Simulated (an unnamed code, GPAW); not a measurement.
# A Ti chain with an Ag atom bridging one bond: relaxation, then transmission at several levels, part 4 of 4

How well does a Ti chain with an Ag atom bridging one bond conduct once its atoms have relaxed, and how much do cheaper levels lose?

GPAW 26.7.0 and the unnamed code; unnamed-code plane waves; relaxation of the junction with the lead ends held (the session's first sound run).

So far, transmission at the Fermi level (one spin): step 3 (plane waves, PBE) 0.610; step 5 (GPAW, szp: basis = "szp(dzp)", PBE, GPAW) 0.550; step 6 (GPAW, sz: basis = "sz(dzp)", PBE, GPAW) 0.569; step 7 (RPBE in the dzp basis: xc = "RPBE") 0.555; step 8 (without the relaxation: geometry = "as built", PBE, GPAW) 2.92.

### 10. The levels side by side (continued)

Transmission, zone mean, sum over the listed spins against energy, zero at the Fermi level:

```tsv
energy (eV)	pw-pbe	dzp	szp	sz	dzp-RPBE	asbuilt
-2.000	0.0328	0.0529	0.0793	0.102	0.0519	0.269
-1.800	0.0494	0.0737	0.0941	0.103	0.0691	0.220
-1.600	0.0318	0.0202	0.00173	0.0724	0.00760	0.128
-1.400	0.569	0.764	0.844	0.901	0.722	0.00583
-1.200	0.666	0.765	0.847	0.908	0.757	0.934
-1.000	0.766	0.934	0.991	0.995	0.899	2.18
-0.925	0.944	1.01	1.12	1.39	1.22	1.98
-0.900	0.990	1.08	1.34	1.09	1.71	2.02
-0.875	1.07	1.73	1.11	0.957	1.20	2.07
-0.825	2.05	1.13	0.982	0.904	1.05	2.15
-0.800	1.32	1.05	0.964	0.888	1.03	2.19
-0.600	1.04	0.968	0.929	0.847	0.966	2.41
-0.400	0.900	0.857	0.822	0.787	0.847	2.47
-0.200	0.652	0.662	0.647	0.651	0.656	2.55
0.000	0.610	0.576	0.550	0.569	0.555	2.92
0.200	1.38	0.725	0.585	0.547	0.702	4.40
0.400	0.669	0.665	0.588	0.488	0.646	4.33
0.575	1.07	0.714	0.290	0.216	0.940	4.51
0.600	1.03	0.523	0.307	0.249	0.770	4.54
0.800	0.528	0.501	0.464	0.453	0.503	4.60
1.000	0.493	0.625	0.689	0.734	0.648	3.38
1.200	0.672	0.871	0.744	0.845	0.885	3.42
1.400	0.678	0.875	0.945	0.888	0.866	3.53
1.500	0.909	0.996	0.667	0.684	0.991	2.90
1.575	1.00	0.643	0.310	0.203	0.671	1.83
1.600	0.966	0.506	0.264	0.155	0.556	1.83
1.800	0.887	0.910	0.974	0.796	0.996	1.84
1.825	0.970	0.979	0.991	0.893	0.984	1.85
1.850	1.00	0.994	0.958	0.944	0.939	1.85
1.875	0.974	0.956	0.863	0.952	0.868	1.85
2.000	0.920	0.941	0.926	0.949	0.930	1.86
```

### 11. A varied run

One more run, with changed settings.

This step: GPAW LCAO, PAW setups; Landauer transmission from Green's functions with principal layers (ASE), zero bias (GPAW 26.7.0).

Input file run.py:

```python
import json
import numpy as np
from ase import Atoms
from ase.transport.calculators import TransportCalculator
from gpaw import GPAW, FermiDirac
from gpaw.lcao.tools import get_lcao_hamiltonian
from scipy.linalg import eigh

# The junction with lead layers at both ends, along the third cell vector
device = Atoms(
    ['Ti', 'Ti', 'Ti', 'Ti', 'Ti', 'Ti', 'Ti', 'Ti', 'Ag', 'Ti', 'Ti', 'Ti', 'Ti', 'Ti', 'Ti', 'Ti', 'Ti'],
    positions=[
        [4.50000, 4.50000, 1.15000],
        [4.50000, 4.50000, 3.45000],
        [4.50000, 4.50000, 5.75000],
        [4.50000, 4.50000, 8.05000],
        [4.50000, 4.50000, 10.35000],
        [4.50000, 4.50000, 12.65000],
        [5.39146, 5.42192, 14.45209],
        [4.40152, 4.39622, 15.84193],
        [5.81483, 5.84488, 17.61072],
        [4.13365, 4.13312, 18.95317],
        [4.51708, 4.51159, 20.79001],
        [4.50000, 4.50000, 24.35000],
        [4.50000, 4.50000, 26.65000],
        [4.50000, 4.50000, 28.95000],
        [4.50000, 4.50000, 31.25000],
        [4.50000, 4.50000, 33.55000],
        [4.50000, 4.50000, 35.85000]],
    cell=[[9.0, 0.0, 0.0], [0.0, 9.0, 0.0], [0.0, 0.0, 37.0]],
    pbc=True)

# One principal layer of the lead: the first 5 atoms of the device
lead = Atoms(
    ['Ti', 'Ti', 'Ti', 'Ti', 'Ti'],
    positions=[
        [4.50000, 4.50000, 1.15000],
        [4.50000, 4.50000, 3.45000],
        [4.50000, 4.50000, 5.75000],
        [4.50000, 4.50000, 8.05000],
        [4.50000, 4.50000, 10.35000]],
    cell=[[9.0, 0.0, 0.0], [0.0, 9.0, 0.0], [0.0, 0.0, 11.5]],
    pbc=True)

settings = dict(mode='lcao', basis='dzp', xc='PBE', h=0.4,
                occupations=FermiDirac(0.1), maxiter=100,
                mixer=dict(beta=0.1, nmaxold=8, weight=100.0),
                convergence=dict(density=0.0001))
energies = np.arange(-2, 2 + 1e-9, 0.025)
eta = 0.0001
n1, n2 = 1, 1
# k and -k transmit alike, so half of the mesh across the current serves
mesh = [(i, j) for i in range(n1) for j in range(n2) if (i, j) <= (-i % n1, -j % n2)]
weights = np.array([1 if (i, j) == (-i % n1, -j % n2) else 2 for i, j in mesh]) / (n1 * n2)

# [... helper functions left out ...]
fermi_lead = ground_state(lead, (1, 1, 10), 'lead.txt')
fermi_device = ground_state(device, (1, 1, 2), 'device.txt')
# [... loop over the mesh left out, but for ...]
        # Shift the lead onto the potential of the device's first layer
        shift = ((H[:, 0, 0] - H0[:, 0, 0]) / S0[0, 0]).real.mean()
# [...]
kT = 8.617333e-5 * 300
bias = [0.1, 0.2, 0.5, 1.0, 1.5, 2.0]
# [... integrals and printing left out ...]
```

Started as:

```
$ OMP_NUM_THREADS=1 OPENBLAS_NUM_THREADS=1 python run.py
```

What it wrote:

```text
basis functions: device 491, principal layer 145
Fermi level: lead -2.0106 eV, device -1.9561 eV; lead shifted by -0.0116 eV
largest coupling past the next layer 1.92e-07 eV, largest misfit of the first layer 0.254 eV
  E-E_F (eV)   T (one spin)  [channel counts left out]
    -2.000    5.0328e-02
    -1.975    5.3289e-02
    -1.950    5.6431e-02
    -1.925    5.9729e-02
    -1.900    6.3142e-02
    -1.875    6.6608e-02
    -1.850    7.0032e-02
    -1.825    7.3283e-02
    -1.800    7.6178e-02
    -1.775    7.8469e-02
    -1.750    7.9828e-02
    -1.725    7.9822e-02
    -1.700    7.7892e-02
    -1.675    7.3334e-02
    -1.650    6.5305e-02
    -1.625    5.2927e-02
[...]
1.825    9.8375e-01
     1.850    9.3162e-01
     1.875    8.1516e-01
     1.900    6.3820e-01
     1.925    3.4595e-01
     1.950    4.9726e-01
     1.975    8.9578e-01
     2.000    8.6438e-01
conductance at 300 K: 0.67305 G0 a cell; thermopower -8.63 uV/K
current from the zero-bias T(E) at 0.1 V: 5.2036 uA
current from the zero-bias T(E) at 0.2 V: 10.357 uA
current from the zero-bias T(E) at 0.5 V: 25.486 uA
current from the zero-bias T(E) at 1.0 V: 53.46 uA
current from the zero-bias T(E) at 1.5 V: 83.013 uA
current from the zero-bias T(E) at 2.0 V: 114.78 uA
```

The run finished. A setting was moved off its sound value on purpose, so it serves as a test and not as the result.

The fault put into the input: a grid far too coarse (h = 0.4).

The two runs compared:

```tsv
quantity	this run	sound run	difference
conductance (G₀)	0.67305	0.60372	0.0693
largest coupling past the next principal layer (eV)	1.916e-7	1.944e-7	-2.8e-9
largest misfit of the first principal layer (eV)	0.25390	0.048906	0.205
shift that aligns the lead (eV)	-0.011596	-0.0052549	-0.00634
transmission at the Fermi level (one spin)	0.67916	0.57608	0.103
```

One result that differs is the largest misfit of the first principal layer, 0.254 eV against 0.0489 eV.

### 12. Summary of results

```yaml
conductance: 0.604 G₀
transmission_at_the_fermi_level_mean_of_the_spins: 0.576
```

**Reading.** In the dzp basis the junction conducts 0.604 G₀ at 300 K, with T = 0.576 a spin at the Fermi level; the sz basis reaches that conductance within 10 %. Relaxation moved atoms by up to 1.8 Å and took the conductance from 3.06 to 0.604 G₀, as a ratio a larger change than the step from dzp to the minimal basis. Plane waves (PBE) give T = 0.610 there. At the Fermi level two eigenchannels carry the current (0.56 and 0.018). Measured against the first run (pw-pbe), the nearest curve is that of dzp-RPBE (r.m.s. 0.17) and the farthest that of asbuilt (2.2). Moves of this size go well beyond a change of bond lengths: the free chain atoms or the scatterer took up a new arrangement, and the name in the title describes the start. The leads kept an estimated spacing and the cell its length, so the junction may be under some tension or compression. The run had no spin polarisation, so a magnetic state, which chains and small molecules with open shells often have, wasn't tested. An evenly spaced straight chain is an idealisation: free chains tend to dimerise, zigzag or, where a band edge lies near the Fermi level, turn magnetic. The currents use the zero-bias T(E) throughout, which holds only while the bias is small against the distance to the nearest feature. Within about eight thermal energies of the Fermi level ln T(E) bends sharply from one computed energy to the next, or the lead's channel count changes, so the thermal averages, above all the thermopower, rest on an interpolation that may be rough.

[Logs are printed without paths, hosts, clocks, repeated set-up lines and the standing remarks that a program may print on its own settings, such as how far it seeks lower states.]

[Hosts, paths, dates, database ids (printed as entryN), source tags and the programs' standing remarks are cut or masked in the printed files.]
